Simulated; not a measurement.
# Random alloy of the zinc-blende GaP-InP line, x = 0.375 (64 atoms): support functions against a reference

Wanted: errors and times of a linear-scaling basis for random alloy of the zinc-blende GaP-InP line, x = 0.375 (64 atoms). A setting counts as converged where the r.m.s. difference of forces stays under 1 % of the r.m.s. force.

Calculated with an electronic-structure code; Kohn-Sham DFT, PBE, PAW (set soft_2), plane waves.

## 1. The starting structure

The cell holds 64 atoms: 20 Ga, 32 P and 12 In. Its edges and angles: a = 11.357 Å, b = 11.357 Å, c = 11.357 Å, α = 90.0°, β = 90.0°, γ = 90.0°. It derives from GaP (zinc-blende GaP-InP) and InP, repeated 2×2×2. Zinc-blende GaP-InP: 64 atoms, 12 of 32 Ga sites given to In at random, cell and internal coordinates interpolated linearly between the end members (Vegard's rule); not relaxed, displaced by a Gaussian of 0.02 Å. Lattice constants are starting values near those of PBE.

Limits known from the start: The host structure and its lattice constant were typed by rule, without a check against the phase diagram. Sampling is at Γ alone, for a cell whose shortest periodic width is 11 Å.

## 2. Plane-wave single point

The first run uses the default basis; a harder plane-wave run follows as the reference for the support functions.

input.yaml reads:

```yaml
crystal:
  lattice:
    - [11.3575, 0.0, 0.0]
    - [0.0, 11.3575, 0.0]
    - [0.0, 0.0, 11.3575]
  atoms:
    - { symbol: Ga, position: [0.00286, 0.99892, 0.99907] }
    - { symbol: P, position: [0.12311, 0.12652, 0.12095] }
    - { symbol: In, position: [0.00307, 0.24866, 0.25056] }
    - { symbol: P, position: [0.12456, 0.37757, 0.37137] }
    - { symbol: In, position: [0.24943, 0.99932, 0.252] }
    - { symbol: P, position: [0.37306, 0.1247, 0.37345] }
    - { symbol: Ga, position: [0.25007, 0.25103, 0.99806] }
    - { symbol: P, position: [0.37702, 0.37659, 0.12588] }
    - { symbol: Ga, position: [0.00159, 0.9988, 0.49978] }
    - { symbol: P, position: [0.12335, 0.12453, 0.62593] }
    - { symbol: Ga, position: [0.99878, 0.2493, 0.74879] }
    - { symbol: P, position: [0.12351, 0.37382, 0.87498] }
    - { symbol: In, position: [0.24803, 0.00041, 0.75292] }
    - { symbol: P, position: [0.37631, 0.12466, 0.87344] }
    - { symbol: Ga, position: [0.24868, 0.25298, 0.50009] }
    - { symbol: P, position: [0.37388, 0.37534, 0.6287] }
    - { symbol: In, position: [0.00021, 0.50109, 0.00053] }
    - { symbol: P, position: [0.12438, 0.62299, 0.12438] }
    - { symbol: Ga, position: [0.99963, 0.75103, 0.25148] }
    - { symbol: P, position: [0.12664, 0.8755, 0.37656] }
    - { symbol: In, position: [0.24867, 0.50221, 0.2509] }
    - { symbol: P, position: [0.37448, 0.62586, 0.37487] }
    - { symbol: In, position: [0.25199, 0.75268, 0.00385] }
    - { symbol: P, position: [0.37254, 0.87246, 0.12411] }
    - { symbol: Ga, position: [0.00028, 0.50154, 0.50056] }
    - { symbol: P, position: [0.12144, 0.62446, 0.62646] }
    - { symbol: Ga, position: [0.00041, 0.75134, 0.74961] }
    - { symbol: P, position: [0.12465, 0.87533, 0.87572] }
    - { symbol: In, position: [0.25035, 0.50021, 0.74882] }
    - { symbol: P, position: [0.37566, 0.62521, 0.87699] }
    - { symbol: Ga, position: [0.25211, 0.75033, 0.49934] }
    - { symbol: P, position: [0.37388, 0.87575, 0.62514] }
    - { symbol: Ga, position: [0.49939, 8.0e-05, 0.99891] }
    - { symbol: P, position: [0.62623, 0.12421, 0.12716] }
    - { symbol: Ga, position: [0.50071, 0.25105, 0.24807] }
    - { symbol: P, position: [0.6253, 0.3763, 0.37332] }
    - { symbol: In, position: [0.74953, 6.0e-05, 0.24758] }
    - { symbol: P, position: [0.87555, 0.12649, 0.37349] }
    - { symbol: Ga, position: [0.75062, 0.24769, 0.99993] }
    - { symbol: P, position: [0.87215, 0.37697, 0.12572] }
    - { symbol: In, position: [0.49996, 0.99863, 0.50224] }
    - { symbol: P, position: [0.62846, 0.12173, 0.62718] }
    - { symbol: Ga, position: [0.50287, 0.2506, 0.74789] }
    - { symbol: P, position: [0.62652, 0.37468, 0.87394] }
    - { symbol: In, position: [0.74783, 0.00097, 0.7514] }
    - { symbol: P, position: [0.8739, 0.12592, 0.87298] }
    - { symbol: In, position: [0.75141, 0.25008, 0.49967] }
    - { symbol: P, position: [0.87482, 0.37653, 0.62632] }
    - { symbol: Ga, position: [0.50093, 0.50024, 0.00014] }
    - { symbol: P, position: [0.62609, 0.62541, 0.1262] }
    - { symbol: Ga, position: [0.49945, 0.74571, 0.25183] }
    - { symbol: P, position: [0.62885, 0.87578, 0.37482] }
    - { symbol: Ga, position: [0.74976, 0.49979, 0.25003] }
    - { symbol: P, position: [0.87302, 0.62409, 0.37324] }
    - { symbol: Ga, position: [0.75044, 0.74948, 0.00087] }
    - { symbol: P, position: [0.87469, 0.87674, 0.12538] }
    - { symbol: Ga, position: [0.50386, 0.49666, 0.49886] }
    - { symbol: P, position: [0.62659, 0.62945, 0.62456] }
    - { symbol: In, position: [0.50008, 0.7496, 0.75234] }
    - { symbol: P, position: [0.62449, 0.8762, 0.87444] }
    - { symbol: Ga, position: [0.74776, 0.50055, 0.75089] }
    - { symbol: P, position: [0.87728, 0.62481, 0.87391] }
    - { symbol: Ga, position: [0.75099, 0.75042, 0.50049] }
    - { symbol: P, position: [0.87487, 0.87704, 0.62565] }
kpoints:
  mp_grid: { grid: [1, 1, 1] }
hamiltonian:
  xc: pbe
scf:
  occupations: { method: gaussian, width: 0.025 }
output:
  forces: true
  stress: true
  populations: true
  dos:
    method: { smearing: { sigma: 0.08 } }
    de: 0.1
    projected: { site_lists: { Ga: [Ga], In: [In], P: [P] } }
  eigenvalues: true
  write_density: true
  write_potential: true
  volumetric_format: npy
```

The run is started by

```console
dft run input.yaml --threads 4 --pin off --max-ram 8192MiB --backend cpu --events-out ev --progress --plain --runs-dir out
```

Numbers of over 12 decimals in the logs are rounded to 6 here.

The log of the run:

```text
Engine: dft, aarch64-unknown-linux-gnu
Pseudopotentials: kind: paw
Pseudopotential: Ga, paw, valence charge 13, recommended cutoff 420 eV (normal), Ga.paw
Pseudopotential: P, paw, valence charge 5, recommended cutoff 420 eV (normal), P.paw
Pseudopotential: In, paw, valence charge 13, recommended cutoff 420 eV (normal), In.paw
Functional definition: PBE
  parameter kappa = 0.804
  parameter beta = 0.066725
  exchange = pbe_x(kappa = kappa, mu = beta*pi^2/3)
  correlation = pbe_c(beta = beta)
Crystal: 64 atoms, lattice volume = 1465.036 Å³
Basis set: ecut = 420 eV, 28545 PW (Γ), exchange–correlation on 160×160×160 points (8 copies of the dense FFT grid, shifted against one another)
Bands: 352, of which v1, the nominal top of the filled ones, is band 288 counted from 1 (287 counted from 0)
Symmetry: 1 space group operations
Space group: P1 (ITA 1), of the structure as read, at distance tolerance 1.1e-4 Å
k-points: 1
Non-local potential: Ga, projectors of the file, l = 0: 2, l = 1: 2, l = 2: 3, l = 3: 1
Non-local potential: P, projectors of the file, l = 0: 2, l = 1: 2, l = 2: 2
Non-local potential: In, projectors of the file, l = 0: 2, l = 1: 2, l = 2: 2, l = 3: 2
PAW form: soft (Blöchl's): semilocal exchange-correlation on the pseudo side does not see the compensation charge
PAW one-centre angular grid: Ga, 590 points (default); XC on 64 Gauss nodes
PAW one-centre angular grid: P, 110 points (default); XC on 64 Gauss nodes
PAW one-centre angular grid: In, 590 points (default); XC on 64 Gauss nodes
Initial density: superposition of atomic densities (neutral atoms: chi_scale 0, normalization atom), corrected by the library's trained network
Initial wavefunctions: pseudopotential atomic-orbital guess
Functional: x = pbe(κ = 0.804, μ = 0.219515), c = pbe(β = 0.066725)
SCF iter   1: F=—  HF=-167030.019577 eV  |F-HF|=—  |Δ(HF+E_count)|=         —  Δρ=1.40e-3  dr2=2.56e-2  ethr=1.77e-3  ⟨swp⟩=8.0  Hψ=1533  notcnv=0  defer=14
preconditioner: auto → Resta (q_TF=auto, 2.335 Å⁻¹)  ε∞=3.9  [insulator: Δε(μ)=0.945 eV  Ē_g=13.585 eV  σ=0.025 eV  W_gap=1.00  n_scr=304 (ndim 8)  ℏωp=23.3 eV  f_vac=0.020  D(μ)=0.00/eV (n_scr^D=0)  ε∞_Penn≈3.9]
SCF iter   2: F=—  HF=-167029.969640 eV  |F-HF|=—  |Δ(HF+E_count)|=   4.99e-2  Δρ=5.84e-4  dr2=5.64e-3  ethr=4.44e-6  ⟨swp⟩=3.0  Hψ=767  notcnv=0  defer=59
SCF iter   3: F=—  HF=-167029.970812 eV  |F-HF|=—  |Δ(HF+E_count)|=   1.17e-3  Δρ=3.53e-4  dr2=1.11e-3  ethr=9.80e-7  ⟨swp⟩=2.0  Hψ=584  notcnv=0  defer=59
SCF iter   4: F=—  HF=-167029.969912 eV  |F-HF|=—  |Δ(HF+E_count)|=   9.00e-4  Δρ=1.17e-4  dr2=1.70e-4  ethr=1.93e-7  ⟨swp⟩=2.0  Hψ=580  notcnv=0  defer=59
SCF iter   5: F=—  HF=-167029.970021 eV  |F-HF|=—  |Δ(HF+E_count)|=   1.09e-4  Δρ=3.25e-5  dr2=1.70e-5  ethr=2.95e-8  ⟨swp⟩=2.0  Hψ=580  notcnv=0  defer=59
SCF iter   6: F=—  HF=-167029.968914 eV  |F-HF|=—  |Δ(HF+E_count)|=   1.11e-3  Δρ=1.37e-5  dr2=2.66e-6  ethr=2.94e-9  ⟨swp⟩=2.0  Hψ=580  notcnv=0  defer=59
SCF iter   7: F=—  HF=-167029.968916 eV  |F-HF|=—  |Δ(HF+E_count)|=   1.97e-6  Δρ=5.70e-6  dr2=7.65e-7  ethr=4.62e-10  ⟨swp⟩=2.0  Hψ=580  notcnv=0  defer=59
SCF iter   8: F=-167029.968916 eV  HF=-167029.968916 eV  |F-HF|=6.61e-8  |Δ(HF+E_count)|=   1.73e-7  Δρ=2.09e-6  dr2=6.43e-8  ethr=1.74e-11  ⟨swp⟩=19.0  Hψ=3221  notcnv=0
SCF 1 converged in 8 iterations: F = -167029.968916 eV  dr2 = 6.43e-8
  greatest PAW one-centre occupation: 0.995 electrons in one spin orbital (limit 2), on the Ga atom at site 56 (counted from 0), in its partial waves of l = 2
SCF converged after 8 iterations
Free energy (F): -167029.968916 eV
Harris-Foulkes:  -167029.968916 eV  (|F-HF|=6.61e-8)
Internal energy: -167029.968916 eV  (E = F + TS)
E sigma→0 (E₀):  -167029.968916 eV
Fermi energy:    7.165404 eV
--- Per-component energies (eV) ---
  E_band       = -1995.425361
  E_kinetic    = 7475.933614
  E_local      = -61751.412367  (includes V_loc(G=0)·N_el)
  E_nonlocal   = 14005.826072
  E_hartree    = 27362.960622
  E_xc         = -5917.580351
  E_vxc        = -4276.722367  (∫ρ·V_xc dr)
  E_paw        = -107895.878176  (= ΣΔE_a)
  E_vpaw       = -12174.963505  (= ΣTr[D̂ρ^β])
  E_aug_tail   = -0.001947  (compensation charges beyond the density's cutoff)
  E_ewald      = -40309.816384
  E_smearing   = -0.000000  (= −TS)
  E_closure    = 0.000000  (closes the sum)
  Σ components = -167029.968916   (vs F -167029.968916, Δ=0.00e0)
--- Forces (eV/Å), atoms counted from 1 ---
  atom   1  Ga    -0.39280294     0.16076790    -0.07456233
  atom   2  P      0.52474154    -0.36885382    -1.27615127
  atom   3  In    -0.50279503     0.26679592    -0.32400348
  atom   4  P      0.00438459    -0.11672901     2.17564588
  atom   5  In    -0.13287346     0.21332611    -0.66745450
  atom   6  P      0.42119149     1.77908642     0.37248789
  atom   7  Ga     0.13706769    -0.01664982     0.02112944
  atom   8  P      0.52758975    -0.79760907    -0.86650777
  atom   9  Ga    -0.23495011     0.15654825     0.01801402
  atom  10  P     -0.64793671     0.89271198    -0.93008713
  atom  11  Ga     0.00268854     0.12523970     0.08521395
  atom  12  P      0.15459237    -1.43027140    -0.13553826
  atom  13  In     0.09208133     0.02643812    -0.34792053
  atom  14  P      0.84981272     0.97940482     0.89939590
[...]
atom  63  Ga     0.14927887     0.04643877    -0.12724117
  atom  64  P      0.82691173    -0.88885151    -0.80651539
  max |Σ_I F_I| component: 3.05e-6 eV/Å
--- Stress (GPa, compression-positive) ---
        1.230852       0.228407      -0.022649
        0.228407       1.196003       0.095842
       -0.022649       0.095842       1.209017
  P = ⅓ Tr σ = 1.2120 GPa (12.120 kbar)
--- Band table (eV) ---
  k-point 0: bands = ["-7.9605", "-7.9552", "-7.9485", "-7.9443", [... 336 levels ...], "11.3685", "11.4177", "11.4323", "11.4612", "11.4799", "11.5220", "11.7828", "11.7887", "11.8189", "11.8586", "11.8740", "11.9198"]
--- Löwdin populations: 64 sites ---
  site symbol       q [e]
     0     Ga     12.9027
     1      P      5.1611
     2     In     12.6810
[...]
63      P      5.1071
  spilling = 0.002534 (of n_electrons = 576.000000)
```

Run time: 25 s. Hardware: 4 threads of Arm Neoverse V1, shared host; peak memory 1.8 GiB.

Numbers from this run:

```yaml
free_energy: -167029.9689 eV
free_energy_per_atom: -2609.8433 eV/atom
scf_cycles: 8
pressure: 1.212 GPa
r_m_s_force_component: 0.6642 eV/Å
longest_force: 2.476 eV/Å
fermi_energy: 7.165 eV
spacing_of_highest_filled_and_lowest_empty_level: 0.9347 eV
spilling_of_the_projection: 0.002534
```

The r.m.s. force component of 0.66 eV/Å sets the scale for the differences below.

## 3. Plane waves at 750 eV (750 eV)

The grid of the support functions holds more waves than the default cutoff, so they are judged against a harder plane-wave run.

input.yaml, the sections that differ from step 2:

```yaml
output:
  forces: true
  eigenvalues: true
basis:
  ecutwfc: "750 eV"
# crystal, kpoints, hamiltonian, scf: as in step 2
```

The log of the run:

```text
[...]
Crystal: 64 atoms, lattice volume = 1465.036 Å³
Basis set: ecut = 750 eV, 68315 PW (Γ), exchange–correlation on 216×216×216 points (8 copies of the dense FFT grid, shifted against one another)
Bands: 352, of which v1, the nominal top of the filled ones, is band 288 counted from 1 (287 counted from 0)
Symmetry: 1 space group operations
[...]
k-points: 1
[...]
SCF iter   1: F=—  HF=-167030.075842 eV  |F-HF|=—  |Δ(HF+E_count)|=         —  Δρ=1.59e-3  dr2=2.92e-2  ethr=1.77e-3  ⟨swp⟩=7.0  Hψ=1633  notcnv=0  defer=25
[...]
SCF iter   3: F=—  HF=-167030.047112 eV  |F-HF|=—  |Δ(HF+E_count)|=   1.54e-3  Δρ=4.42e-4  dr2=1.62e-3  ethr=8.74e-7  ⟨swp⟩=2.0  Hψ=580  notcnv=0  defer=41
automatic band count: iteration 3 solves 333 bands in place of 352: the levels show a gap, and the empty bands left out lie too high to hold charge; the band table lists the bands solved (type scf.n_extra_bands for more)
SCF iter   4: F=—  HF=-167030.045725 eV  |F-HF|=—  |Δ(HF+E_count)|=   1.39e-3  Δρ=1.55e-4  dr2=2.47e-4  ethr=2.81e-7  ⟨swp⟩=2.0  Hψ=580  notcnv=0  defer=41
[...]
SCF iter   8: F=-167030.046925 eV  HF=-167030.046925 eV  |F-HF|=6.16e-8  |Δ(HF+E_count)|=   7.41e-7  Δρ=1.68e-6  dr2=4.04e-8  ethr=1.74e-11  ⟨swp⟩=17.0  Hψ=2066  notcnv=0
SCF 1 converged in 8 iterations: F = -167030.046925 eV  dr2 = 4.04e-8
[...]
SCF converged after 8 iterations
Free energy (F): -167030.046925 eV
[...]
Internal energy: -167030.046925 eV  (E = F + TS)
E sigma→0 (E₀):  -167030.046925 eV
Fermi energy:    7.165078 eV
[...]
Σ components = -167030.046925   (vs F -167030.046925, Δ=0.00e0)
--- Forces (eV/Å), atoms counted from 1 ---
  atom   1  Ga    -0.39269664     0.16073434    -0.07455672
  atom   2  P      0.52474940    -0.36887718    -1.27540484
  atom   3  In    -0.50283948     0.26683999    -0.32400916
  atom   4  P      0.00434981    -0.11673785     2.17494998
[...]
atom  64  P      0.82652282    -0.88849065    -0.80614856
  max |Σ_I F_I| component: 5.98e-6 eV/Å
--- Band table (eV) ---
[...]
```

Run time: 38 s. Hardware: 4 threads; peak memory 3.7 GiB; 2.4 min of CPU time.

Forces differ from the reference by 0.26 meV/Å r.m.s., 0.039 % of their size, well within a tolerance of 1 %; the energy by -1.2 meV/atom. It took 38 s and 8 cycles; the reference's time can't be set against it, since the two runs asked for unlike analyses.

## 4. Support functions medium

With localised support functions most steps grow linearly with size, though the diagonalisation grows faster unless the density matrix is cut; this run measures error and cost at this size. Besides, the program derives a nominal cutoff of 420 eV for this run, against the reference's 750.

This step: Kohn-Sham DFT, PBE, PAW (set soft_2), localised support functions (medium).

input.yaml, the sections that differ from step 3:

```yaml
scf:
  occupations: { method: gaussian, width: 0.025 }
  eigensolver: { kind: { support_functions: { accuracy: medium } } }
  max_iter: 150
# crystal, kpoints, hamiltonian, output: as in step 3
# basis: removed
```

The log of the run:

```text
Warning: scf.eigensolver.kind.support_functions: disabling space-group detection — the functions' gradient is summed over unrotated k-points, so no spatial operation reduces the k-mesh or symmetrises the density; time reversal is kept, so that k and −k are solved as one point where they differ and the mesh holds both, and exact exchange and, on two spinor components, a DFT+U term hold to it where the run has them: [...]
settings of this run that can trade accuracy for cost: scf.eigensolver.kind.support_functions [...]
[...]
Crystal: 64 atoms, lattice volume = 1465.036 Å³
Basis set: ecut = 420 eV, 28545 PW (Γ), exchange–correlation on 160×160×160 points (8 copies of the dense FFT grid, shifted against one another)
Bands: 346, of which v1, the nominal top of the filled ones, is band 288 counted from 1 (287 counted from 0)
Symmetry: 1 space group operations
k-points: 1
[...]
SCF iter   1: F=—  HF=-166997.206699 eV  |F-HF|=—  |Δ(HF+E_count)|=         —  Δρ=3.58e-2  dr2=1.52e1  ethr=1.00e-1
[...]
SCF iter  17: F=—  HF=-167030.033896 eV  |F-HF|=—  |Δ(HF+E_count)|=   7.75e-4  Δρ=4.32e-5  dr2=2.40e-5  ethr=7.22e-9  κ⁻¹=3.2e-6(r=7)
SCF iter  18: F=-167030.034597 eV  HF=-167030.034599 eV  |F-HF|=1.70e-6  |Δ(HF+E_count)|=   7.03e-4  Δρ=1.18e-5  dr2=1.05e-6  ethr=4.16e-9
SCF 1 converged in 18 iterations: F = -167030.051602 eV  dr2 = 1.05e-6
[...]
SCF converged after 18 iterations
Stability not checked: this state was not tested for a lower state beside it, because the mixer in use, unlike msr1, does not test its closes by its own steps (another_mixer; see scf.mixing.algorithm and scf.lower_state_search)
Free energy (F): -167030.051602 eV
[...]
Internal energy: -167030.051602 eV  (E = F + TS)
E sigma→0 (E₀):  -167030.051602 eV
Fermi energy:    7.164936 eV
[...]
Σ components = -167030.051602   (vs F -167030.051602, Δ=0.00e0)
--- Forces (eV/Å), atoms counted from 1 ---
  atom   1  Ga    -0.39276355     0.16082820    -0.07467758
  atom   2  P      0.52464502    -0.36885502    -1.27588523
  atom   3  In    -0.50307396     0.26681509    -0.32399370
  atom   4  P      0.00436873    -0.11668832     2.17520776
[...]
atom  64  P      0.82674177    -0.88864148    -0.80639052
  max |Σ_I F_I| component: 1.24e-3 eV/Å
--- Band table (eV) ---
[...]
```

Elapsed: 2.8 min, on 4 threads; peak memory 3.3 GiB; 11 min of CPU time.

The program notes that the band table was not solved further than the SCF left it and it switched symmetry off.

Keys that differ from the reference: basis.ecutwfc removed, support_functions.accuracy = "medium" and scf.max_iter = 150.

Forces differ from the reference by 0.20 meV/Å r.m.s., 0.030 % of their size, well within a tolerance of 1 %; the energy by -0.073 meV/atom. It took 4.5 times the reference's time (shared host, so rough). The two runs also began from different starting densities, which bears on cycles and time.

## 5. Support functions low

The cell is solved in localised support functions. Besides, the program derives a nominal cutoff of 420 eV for this run, against the reference's 750.

This step: Kohn-Sham DFT, PBE, PAW (set soft_2), localised support functions (low).

input.yaml, the sections that differ from step 4:

```yaml
scf:
  occupations: { method: gaussian, width: 0.025 }
  eigensolver: { kind: { support_functions: { accuracy: low } } }
  max_iter: 150
# crystal, kpoints, hamiltonian, output: as in step 4
```

The log of the run:

```text
[...]
Crystal: 64 atoms, lattice volume = 1465.036 Å³
Basis set: ecut = 420 eV, 28545 PW (Γ), exchange–correlation on 160×160×160 points (8 copies of the dense FFT grid, shifted against one another)
Bands: 346, of which v1, the nominal top of the filled ones, is band 288 counted from 1 (287 counted from 0)
Symmetry: 1 space group operations
k-points: 1
[...]
SCF iter   1: F=—  HF=-166997.206699 eV  |F-HF|=—  |Δ(HF+E_count)|=         —  Δρ=3.58e-2  dr2=1.52e1  ethr=1.00e-1
[...]
SCF iter  17: F=—  HF=-167030.033896 eV  |F-HF|=—  |Δ(HF+E_count)|=   7.75e-4  Δρ=4.32e-5  dr2=2.40e-5  ethr=7.22e-9  κ⁻¹=3.2e-6(r=7)
SCF iter  18: F=-167030.034597 eV  HF=-167030.034599 eV  |F-HF|=1.70e-6  |Δ(HF+E_count)|=   7.03e-4  Δρ=1.18e-5  dr2=1.05e-6  ethr=4.16e-9
SCF 1 converged in 18 iterations: F = -167030.051602 eV  dr2 = 1.05e-6
[...]
SCF converged after 18 iterations
[...]
Free energy (F): -167030.051602 eV
[...]
Internal energy: -167030.051602 eV  (E = F + TS)
E sigma→0 (E₀):  -167030.051602 eV
Fermi energy:    7.164937 eV
[...]
Σ components = -167030.051602   (vs F -167030.051602, Δ=0.00e0)
--- Forces (eV/Å), atoms counted from 1 ---
  atom   1  Ga    -0.39276355     0.16082820    -0.07467758
  atom   2  P      0.52464502    -0.36885502    -1.27588523
  atom   3  In    -0.50307396     0.26681509    -0.32399370
  atom   4  P      0.00436873    -0.11668832     2.17520776
[...]
atom  64  P      0.82674177    -0.88864148    -0.80639052
  max |Σ_I F_I| component: 1.24e-3 eV/Å
--- Band table (eV) ---
[...]
```

The job ended after 2.9 min (4 threads; peak memory 3.3 GiB; 11 min of CPU time).

Keys that differ from the reference: basis.ecutwfc removed, support_functions.accuracy = "low" and scf.max_iter = 150.

Forces differ from the reference by 0.20 meV/Å r.m.s., 0.030 % of their size, well within a tolerance of 1 %; the energy by -0.073 meV/atom. It took 4.5 times the reference's time (shared host, so rough). The two runs also began from different starting densities, which bears on cycles and time.

(Continued in part 2 of 3.)

[Logs are printed without paths, hosts, clocks, repeated set-up lines and the standing remarks that a program may print on its own settings, such as how far it seeks lower states.]

[Hosts, paths, dates, database ids (printed as entryN), source tags and the programs' standing remarks are cut or masked in the printed files.]
